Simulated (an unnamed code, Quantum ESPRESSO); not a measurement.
# Complex bands of ZnSe, zinc blende type, lattice constant set to 5.766 Å, part 2 of 4

Wanted: the complex band structure of ZnSe, zinc blende type, lattice constant set to 5.766 Å, as for a tunnel barrier.

Quantum ESPRESSO 7.5; plane-wave DFT, LDA, GBRV ultrasoft pseudopotentials; cross-check by the unnamed code with PAW datasets.

So far. Step 2 (SCF with pw.x): The run needed 10 iterations to bring the estimated error under 1e-09 Ry.

**3. Complex bands with pwcond.x**

Level of this step: complex band structure by pwcond; plane-wave DFT, LDA, GBRV ultrasoft pseudopotentials (Quantum ESPRESSO).

ikind = 0 solves one period of the crystal for all kz, real and complex, at each energy and k across. ewind and epsproj trim the two-dimensional plane-wave basis; nz1 sets the subslabs.

The input, cbs.in:

```
&inputcond
  outdir = './out'
  prefixl = 'scf'
  band_file = 'cbs'
  ikind = 0
  ewind = 4.0
  epsproj = 1e-05
  nz1 = 7
  energy0 = 4.93
  denergy = -0.17
/
4
  0.00000000 0.00000000 1.00000000
  0.50000000 0.00000000 1.00000000
  0.50000000 0.50000000 1.00000000
  0.25000000 0.00000000 1.00000000
42
```

The run is started by

```bash
> OMP_NUM_THREADS=1 mpirun -n 2 pwcond.x -in cbs.in > cbs.out
```

Log:

```text
[banner, memory and clock lines left out]
Program PWCOND v.7.5 starts

          URL

     ./out/scf.save/

     IMPORTANT: XC functional enforced from input :
     Exchange-correlation= PZ
                           (   1   1   0   0   0   0   0)
     Any further DFT definition will be discarded
     Please, verify this is what you really want

     Reading collected, re-writing distributed wavefunctions

===== INPUT FILE containing the left lead =====

     GEOMETRY:

     lattice parameter (alat)  =       7.7047  a.u.
     the volume                =     646.8305 (a.u.)^3
     the cross section         =      59.3632 (a.u.)^2
     l of the unit cell        =       1.4142 (alat)
     number of atoms/cell      =            4
     number of atomic types    =            2

     crystal axes: (cart. coord. in units of alat)
               a(1) = (  1.0000  0.0000  0.0000 )
               a(2) = (  0.0000  1.0000  0.0000 )
               a(3) = (  0.0000  0.0000  1.4142 )

   Cartesian axes

     site n.     atom                  positions (alat units)
          1        Zn     tau(  1)=(  0.0000  0.0000  1.4142  )
          2        Se     tau(  2)=(  0.5000  0.0000  0.3536  )
          3        Zn     tau(  3)=(  0.5000  0.5000  0.7071  )
          4        Se     tau(  4)=(  0.0000  0.5000  1.0607  )

     nr1s                      =           32
     nr2s                      =           32
     nr3s                      =           45
     nr1sx                     =           32
     nr2sx                     =           32
     nr3sx                     =           45
     nr1                       =           36
     nr2                       =           36
     nr3                       =           50
     nr1x                      =           36
     nr2x                      =           36
     nr3x                      =           50

 _______________________________
  Radii of nonlocal spheres:

     type       ibeta     ang. mom.          radius (alat units)
       Zn         1         0                    0.2362
       Zn         2         0                    0.2362
       Zn         3         1                    0.2362
       Zn         4         1                    0.2362
       Zn         5         2                    0.2362
       Zn         6         2                    0.2362
       Se         1         0                    0.2347
       Se         2         0                    0.2347
       Se         3         1                    0.2347
       Se         4         1                    0.2347
       Se         5         2                    0.2347
       Se         6         2                    0.2347
----- General information -----

----- Complex band structure calculation -----

     nrx                       =           32
     nry                       =           32
     nz1                       =            7

     energy0               =         4.9E+00
     denergy               =        -1.7E-01
     nenergy               =         42
     ecut2d                =         4.0E+01
     ewind                 =         4.0E+00
     epsproj               =         1.0E-05

     number of k_|| points=    4
                       cryst. coord.
        k(    1) = (   0.0000000   0.0000000), wk =   0.2500000
        k(    2) = (   0.5000000   0.0000000), wk =   0.2500000
        k(    3) = (   0.5000000   0.5000000), wk =   0.2500000
        k(    4) = (   0.2500000   0.0000000), wk =   0.2500000
----- Information about left lead -----

     nocros                   =           18
     noins                    =           54
     norb                     =           90
     norbf                    =           90
     nrz                      =           45

      iorb      type   ibeta   ang. mom.   m       position (alat)
        1        1       1        0        1   taunew(   1)=(  0.0000  0.0000  0.0000)
        2        1       2        0        1   taunew(   2)=(  0.0000  0.0000  0.0000)
        3        1       3        1        1   taunew(   3)=(  0.0000  0.0000  0.0000)
        4        1       3        1        2   taunew(   4)=(  0.0000  0.0000  0.0000)
        5        1       3        1        3   taunew(   5)=(  0.0000  0.0000  0.0000)
        6        1       4        1        1   taunew(   6)=(  0.0000  0.0000  0.0000)
        7        1       4        1        2   taunew(   7)=(  0.0000  0.0000  0.0000)
        8        1       4        1        3   taunew(   8)=(  0.0000  0.0000  0.0000)
        9        1       5        2        1   taunew(   9)=(  0.0000  0.0000  0.0000)
       10        1       5        2        2   taunew(  10)=(  0.0000  0.0000  0.0000)
       11        1       5        2        3   taunew(  11)=(  0.0000  0.0000  0.0000)
       12        1       5        2        4   taunew(  12)=(  0.0000  0.0000  0.0000)
       13        1       5        2        5   taunew(  13)=(  0.0000  0.0000  0.0000)
       14        1       6        2        1   taunew(  14)=(  0.0000  0.0000  0.0000)
       15        1       6        2        2   taunew(  15)=(  0.0000  0.0000  0.0000)
       16        1       6        2        3   taunew(  16)=(  0.0000  0.0000  0.0000)
       17        1       6        2        4   taunew(  17)=(  0.0000  0.0000  0.0000)
       18        1       6        2        5   taunew(  18)=(  0.0000  0.0000  0.0000)
       19        2       1        0        1   taunew(  19)=(  0.5000  0.0000  0.3536)
       20        2       2        0        1   taunew(  20)=(  0.5000  0.0000  0.3536)
       21        2       3        1        1   taunew(  21)=(  0.5000  0.0000  0.3536)
       22        2       3        1        2   taunew(  22)=(  0.5000  0.0000  0.3536)
       23        2       3        1        3   taunew(  23)=(  0.5000  0.0000  0.3536)
       24        2       4        1        1   taunew(  24)=(  0.5000  0.0000  0.3536)
       25        2       4        1        2   taunew(  25)=(  0.5000  0.0000  0.3536)
       26        2       4        1        3   taunew(  26)=(  0.5000  0.0000  0.3536)
       27        2       5        2        1   taunew(  27)=(  0.5000  0.0000  0.3536)
       28        2       5        2        2   taunew(  28)=(  0.5000  0.0000  0.3536)
       29        2       5        2        3   taunew(  29)=(  0.5000  0.0000  0.3536)
       30        2       5        2        4   taunew(  30)=(  0.5000  0.0000  0.3536)
       31        2       5        2        5   taunew(  31)=(  0.5000  0.0000  0.3536)
       32        2       6        2        1   taunew(  32)=(  0.5000  0.0000  0.3536)
       33        2       6        2        2   taunew(  33)=(  0.5000  0.0000  0.3536)
       34        2       6        2        3   taunew(  34)=(  0.5000  0.0000  0.3536)
       35        2       6        2        4   taunew(  35)=(  0.5000  0.0000  0.3536)
       36        2       6        2        5   taunew(  36)=(  0.5000  0.0000  0.3536)
       37        1       1        0        1   taunew(  37)=(  0.5000  0.5000  0.7071)
       38        1       2        0        1   taunew(  38)=(  0.5000  0.5000  0.7071)
       39        1       3        1        1   taunew(  39)=(  0.5000  0.5000  0.7071)
       40        1       3        1        2   taunew(  40)=(  0.5000  0.5000  0.7071)
       41        1       3        1        3   taunew(  41)=(  0.5000  0.5000  0.7071)
       42        1       4        1        1   taunew(  42)=(  0.5000  0.5000  0.7071)
       43        1       4        1        2   taunew(  43)=(  0.5000  0.5000  0.7071)
       44        1       4        1        3   taunew(  44)=(  0.5000  0.5000  0.7071)
       45        1       5        2        1   taunew(  45)=(  0.5000  0.5000  0.7071)
       46        1       5        2        2   taunew(  46)=(  0.5000  0.5000  0.7071)
       47        1       5        2        3   taunew(  47)=(  0.5000  0.5000  0.7071)
       48        1       5        2        4   taunew(  48)=(  0.5000  0.5000  0.7071)
       49        1       5        2        5   taunew(  49)=(  0.5000  0.5000  0.7071)
       50        1       6        2        1   taunew(  50)=(  0.5000  0.5000  0.7071)
       51        1       6        2        2   taunew(  51)=(  0.5000  0.5000  0.7071)
       52        1       6        2        3   taunew(  52)=(  0.5000  0.5000  0.7071)
       53        1       6        2        4   taunew(  53)=(  0.5000  0.5000  0.7071)
       54        1       6        2        5   taunew(  54)=(  0.5000  0.5000  0.7071)
       55        2       1        0        1   taunew(  55)=(  0.0000  0.5000  1.0607)
       56        2       2        0        1   taunew(  56)=(  0.0000  0.5000  1.0607)
       57        2       3        1        1   taunew(  57)=(  0.0000  0.5000  1.0607)
       58        2       3        1        2   taunew(  58)=(  0.0000  0.5000  1.0607)
       59        2       3        1        3   taunew(  59)=(  0.0000  0.5000  1.0607)
       60        2       4        1        1   taunew(  60)=(  0.0000  0.5000  1.0607)
       61        2       4        1        2   taunew(  61)=(  0.0000  0.5000  1.0607)
       62        2       4        1        3   taunew(  62)=(  0.0000  0.5000  1.0607)
       63        2       5        2        1   taunew(  63)=(  0.0000  0.5000  1.0607)
       64        2       5        2        2   taunew(  64)=(  0.0000  0.5000  1.0607)
       65        2       5        2        3   taunew(  65)=(  0.0000  0.5000  1.0607)
       66        2       5        2        4   taunew(  66)=(  0.0000  0.5000  1.0607)
       67        2       5        2        5   taunew(  67)=(  0.0000  0.5000  1.0607)
       68        2       6        2        1   taunew(  68)=(  0.0000  0.5000  1.0607)
       69        2       6        2        2   taunew(  69)=(  0.0000  0.5000  1.0607)
       70        2       6        2        3   taunew(  70)=(  0.0000  0.5000  1.0607)
       71        2       6        2        4   taunew(  71)=(  0.0000  0.5000  1.0607)
       72        2       6        2        5   taunew(  72)=(  0.0000  0.5000  1.0607)
       73        1       1        0        1   taunew(  73)=(  0.0000  0.0000  1.4142)
       74        1       2        0        1   taunew(  74)=(  0.0000  0.0000  1.4142)
       75        1       3        1        1   taunew(  75)=(  0.0000  0.0000  1.4142)
       76        1       3        1        2   taunew(  76)=(  0.0000  0.0000  1.4142)
       77        1       3        1        3   taunew(  77)=(  0.0000  0.0000  1.4142)
       78        1       4        1        1   taunew(  78)=(  0.0000  0.0000  1.4142)
       79        1       4        1        2   taunew(  79)=(  0.0000  0.0000  1.4142)
       80        1       4        1        3   taunew(  80)=(  0.0000  0.0000  1.4142)
       81        1       5        2        1   taunew(  81)=(  0.0000  0.0000  1.4142)
       82        1       5        2        2   taunew(  82)=(  0.0000  0.0000  1.4142)
       83        1       5        2        3   taunew(  83)=(  0.0000  0.0000  1.4142)
       84        1       5        2        4   taunew(  84)=(  0.0000  0.0000  1.4142)
       85        1       5        2        5   taunew(  85)=(  0.0000  0.0000  1.4142)
       86        1       6        2        1   taunew(  86)=(  0.0000  0.0000  1.4142)
       87        1       6        2        2   taunew(  87)=(  0.0000  0.0000  1.4142)
       88        1       6        2        3   taunew(  88)=(  0.0000  0.0000  1.4142)
       89        1       6        2        4   taunew(  89)=(  0.0000  0.0000  1.4142)
       90        1       6        2        5   taunew(  90)=(  0.0000  0.0000  1.4142)
 ngper, shell number =          185          28
 ngper, n2d =          185         185
---  E-Ef =    4.9300000  k =    0.0000000   0.0000000
---  ie =          1  ik =          1
 Nchannels of the left tip =            1
 Right moving states:
   k1(2pi/a)   k2(2pi/a)   E-Ef (eV)
  -0.2545358  -0.0000000   4.9300000
 Left moving states:
   k1(2pi/a)   k2(2pi/a)   E-Ef (eV)
   0.2545358  -0.0000000   4.9300000

---  E-Ef =    4.7600000  k =    0.0000000   0.0000000
---  ie =          2  ik =          1
 Nchannels of the left tip =            1
 Right moving states:
   k1(2pi/a)   k2(2pi/a)   E-Ef (eV)
  -0.2913465  -0.0000000   4.7600000
 Left moving states:
   k1(2pi/a)   k2(2pi/a)   E-Ef (eV)
   0.2913465  -0.0000000   4.7600000
[... further energies and points left out ...]
---  E-Ef =   -1.8700000  k =    0.2500000   0.0000000
---  ie =         41  ik =          4
 Nchannels of the left tip =            1
 Right moving states:
   k1(2pi/a)   k2(2pi/a)   E-Ef (eV)
   0.3472007   0.0000000  -1.8700000
 Left moving states:
   k1(2pi/a)   k2(2pi/a)   E-Ef (eV)
  -0.3472007   0.0000000  -1.8700000

---  E-Ef =   -2.0400000  k =    0.2500000   0.0000000
---  ie =         42  ik =          4
 Nchannels of the left tip =            1
 Right moving states:
   k1(2pi/a)   k2(2pi/a)   E-Ef (eV)
   0.3106414   0.0000000  -2.0400000
 Left moving states:
   k1(2pi/a)   k2(2pi/a)   E-Ef (eV)
  -0.3106414  -0.0000000  -2.0400000

Note: The following floating-point exceptions are signalling: IEEE_UNDERFLOW_FLAG IEEE_DENORMAL
Note: The following floating-point exceptions are signalling: IEEE_UNDERFLOW_FLAG IEEE_DENORMAL
```

Numbers from this step:

- peak of the smallest κ at the zone centre: 0.06 Å⁻¹
- energy of the peak at the zone centre: 0.34 eV
- peak of the smallest κ at (1/2, 0): 0.224 Å⁻¹
- peak of the smallest κ at (1/2, 1/2): 0.375 Å⁻¹
- peak of the smallest κ at (1/4, 0): 0.23 Å⁻¹

K across = (0, 0) in the cell's reciprocal vectors; values within 0.0025 1/Å of each other count once, columns are sorted by size at each energy, a dash where no further value was kept. Table of Im kz of the slowest decaying states by energy, zero at the highest filled level of the SCF mesh:

| energy (eV) | decay 1 (Å⁻¹) | decay 2 (Å⁻¹) | decay 3 (Å⁻¹) |
| --- | --- | --- | --- |
| -2.04 | 0.059 | 1.21 | 1.54 |
| -1.70 | 1.15 | 1.52 | 1.67 |
| -1.36 | 1.07 | 1.11 | 1.51 |
| -1.02 | 0.99 | 1.09 | 1.49 |
| -0.68 | 0.93 | 1.04 | 1.47 |
| -0.34 | 0.878 | 0.987 | 1.45 |
| 0.00 | 0.008 | 0.829 | 0.93 |
| 0.34 | 0.06 | 0.225 | 0.783 |
| 0.68 | 0.045 | 0.301 | 0.738 |
| 1.02 | 0.349 | 0.694 | 0.736 |
| 1.36 | 0.381 | 0.654 | 1.35 |
| 1.53 | 0.393 | 0.622 | 1.34 |
| 1.87 | 0.41 | 0.551 | 1.32 |
| 2.21 | 0.42 | 0.47 | 1.29 |
| 2.55 | 0.347 | 0.389 | 0.424 |
| 2.89 | 0.087 | 0.304 | 0.421 |
| 3.23 | 0.138 | 0.413 | 1.22 |
| 3.57 | 0.4 | 1.19 | 1.73 |
| 3.91 | 0.127 | 0.381 | 1.17 |
| 4.25 | 0.198 | 0.355 | 1.14 |
| 4.59 | 0.232 | 0.321 | 1.11 |
| 4.93 | 0.252 | 0.276 | 1.09 |

K across = (0, 0) in the cell's reciprocal vectors. Re kz of states that move upwards against energy, zero at the highest filled level of the SCF mesh:

| energy (eV) | channel 1 (Å⁻¹) | channel 2 (Å⁻¹) | channel 3 (Å⁻¹) |
| --- | --- | --- | --- |
| -2.04 | -0.385 | - | - |
| -1.87 | -0.355 | 0.221 | 0.221 |
| -1.70 | -0.325 | 0.322 | 0.322 |
| -1.53 | -0.295 | 0.401 | 0.401 |
| -1.36 | -0.266 | 0.470 | 0.470 |
| -1.02 | -0.496 | -0.496 | -0.209 |
| -0.85 | -0.437 | -0.437 | -0.181 |
| -0.68 | -0.378 | -0.378 | -0.152 |
| -0.51 | -0.318 | -0.318 | -0.123 |
| -0.34 | -0.251 | -0.251 | -0.0934 |
| -0.17 | -0.172 | -0.172 | -0.0604 |
| 0.00 | - | - | - |
| 0.17 | - | - | - |
| 0.34 | - | - | - |
| 0.68 | - | - | - |
| 0.85 | 0.0225 | - | - |
| 1.02 | 0.0653 | - | - |
| 1.19 | 0.0959 | - | - |
| 1.36 | 0.124 | - | - |
| 1.53 | 0.150 | - | - |
| 1.70 | 0.177 | - | - |
| 1.87 | 0.202 | - | - |
| 2.04 | 0.228 | - | - |
| 2.21 | 0.254 | - | - |
| 2.55 | 0.308 | - | - |
| 2.72 | 0.335 | - | - |
| 2.89 | 0.365 | - | - |
| 3.06 | 0.214 | 0.395 | - |
| 3.23 | 0.315 | 0.429 | - |
| 3.40 | 0.157 | 0.391 | 0.469 |
| 3.57 | 0.281 | 0.457 | 0.520 |
| 3.74 | 0.424 | - | - |
| 3.91 | -0.535 | - | - |
| 4.25 | -0.442 | - | - |
| 4.42 | -0.399 | - | - |
| 4.59 | -0.358 | - | - |
| 4.76 | -0.317 | - | - |
| 4.93 | -0.277 | - | - |

K across = (1/2, 0) in the cell's reciprocal vectors; values within 0.0025 1/Å of each other count once, columns are sorted by size at each energy, a dash where no further value was kept. The Im kz of the slowest decaying states by energy, zero at the highest filled level of the SCF mesh:

| energy (eV) | decay 1 (Å⁻¹) | decay 2 (Å⁻¹) | decay 3 (Å⁻¹) |
| --- | --- | --- | --- |
| -2.04 | 0.932 | 1.45 | 1.91 |
| -1.70 | 0.848 | 1.36 | 1.90 |
| -1.36 | 0.737 | 1.30 | 1.89 |
| -1.02 | 0.536 | 1.24 | 1.89 |
| -0.68 | 0.092 | 0.455 | 1.19 |
| -0.34 | 0.164 | 0.639 | 1.14 |
| 0.00 | 0.199 | 0.703 | 1.09 |
| 0.34 | 0.218 | 0.734 | 1.05 |
| 0.68 | 0.224 | 0.749 | 1.00 |
| 1.02 | 0.219 | 0.754 | 0.958 |
| 1.36 | 0.203 | 0.752 | 0.913 |
| 1.53 | 0.19 | 0.749 | 0.891 |
| 1.87 | 0.149 | 0.739 | 0.846 |
| 2.21 | 0.053 | 0.725 | 0.8 |
| 2.55 | 0.707 | 0.753 | 1.69 |
| 2.89 | 0.686 | 0.704 | 1.67 |
| 3.23 | 0.652 | 0.661 | 1.64 |
| 3.57 | 0.597 | 0.633 | 1.60 |
| 3.91 | 0.074 | 0.535 | 0.601 |
| 4.25 | 0.174 | 0.463 | 0.564 |
| 4.59 | 0.254 | 0.358 | 0.523 |
| 4.93 | 0.279 | 0.474 | 1.47 |

K across = (1/2, 1/2) in the cell's reciprocal vectors; values within 0.0025 1/Å of each other count once, columns are sorted by size at each energy, a dash where no further value was kept. The Im kz of the slowest decaying states by energy, zero at the highest filled level of the SCF mesh:

| energy (eV) | decay 1 (Å⁻¹) | decay 2 (Å⁻¹) | decay 3 (Å⁻¹) |
| --- | --- | --- | --- |
| -2.04 | 1.74 | 2.04 | 2.10 |
| -1.70 | 0.228 | 0.245 | 1.73 |
| -1.36 | 0.297 | 0.312 | 1.73 |
| -1.02 | 0.336 | 0.347 | 1.72 |
| -0.68 | 0.36 | 0.365 | 1.72 |
| -0.34 | 0.373 | 1.71 | 1.95 |
| 0.00 | 0.374 | 0.379 | 1.70 |
| 0.34 | 0.368 | 0.379 | 1.69 |
| 0.68 | 0.356 | 0.373 | 1.68 |
| 1.02 | 0.339 | 0.362 | 1.66 |
| 1.36 | 0.317 | 0.346 | 1.65 |
| 1.53 | 0.303 | 0.336 | 1.64 |
| 1.87 | 0.27 | 0.312 | 1.63 |
| 2.21 | 0.226 | 0.281 | 1.61 |
| 2.55 | 0.166 | 0.24 | 1.60 |
| 2.89 | 0.043 | 0.183 | 1.58 |
| 3.23 | 0.081 | 1.57 | 1.69 |
| 3.57 | 1.55 | 1.65 | 1.70 |
| 3.91 | 1.53 | 1.61 | 1.67 |
| 4.25 | 1.51 | 1.57 | 1.65 |
| 4.59 | 1.49 | 1.53 | 1.62 |
| 4.93 | 1.47 | 1.49 | 1.59 |

K across = (1/4, 0) in the cell's reciprocal vectors; values within 0.0025 1/Å of each other count once, columns are sorted by size at each energy, a dash where no further value was kept. Im kz of the slowest decaying states against energy, zero at the highest filled level of the SCF mesh:

| energy (eV) | decay 1 (Å⁻¹) | decay 2 (Å⁻¹) | decay 3 (Å⁻¹) |
| --- | --- | --- | --- |
| -2.04 | 0.104 | 0.368 | 1.29 |
| -1.70 | 0.118 | 0.143 | 1.20 |
| -1.36 | 0.144 | 1.12 | 1.36 |
| -1.02 | 0.106 | 1.06 | 1.33 |
| -0.68 | 1.01 | 1.3 | 1.39 |
| -0.34 | 0.09 | 0.956 | 1.27 |
| 0.00 | 0.17 | 0.219 | 0.905 |
| 0.34 | 0.207 | 0.348 | 0.855 |
| 0.68 | 0.225 | 0.426 | 0.805 |
| 1.02 | 0.23 | 0.481 | 0.754 |
| 1.36 | 0.223 | 0.523 | 0.701 |
| 1.53 | 0.214 | 0.54 | 0.674 |
| 1.87 | 0.185 | 0.569 | 0.617 |
| 2.21 | 0.125 | 0.555 | 0.593 |
| 2.55 | 0.484 | 0.613 | 0.918 |
| 2.89 | 0.127 | 0.397 | 0.633 |
| 3.23 | 0.181 | 0.267 | 0.66 |
| 3.57 | 0.203 | 0.7 | 0.831 |
| 3.91 | 0.185 | 0.209 | 0.671 |
| 4.25 | 0.202 | 0.216 | 0.638 |
| 4.59 | 0.184 | 0.218 | 0.601 |
| 4.93 | 0.149 | 0.196 | 0.49 |

(Continued in part 3 of 4.)

[Logs are printed without paths, hosts, clocks, repeated set-up lines and the standing remarks that a program may print on its own settings, such as how far it seeks lower states.]

[Hosts, paths, dates, database ids (printed as entryN), source tags and the programs' standing remarks are cut or masked in the printed files.]

[Maps of the electrostatic potential energy from the unnamed code leave out the sawtooth potential of an applied field or a dipole correction, so their vacuum need not be flat; planar profiles and work functions include it.]
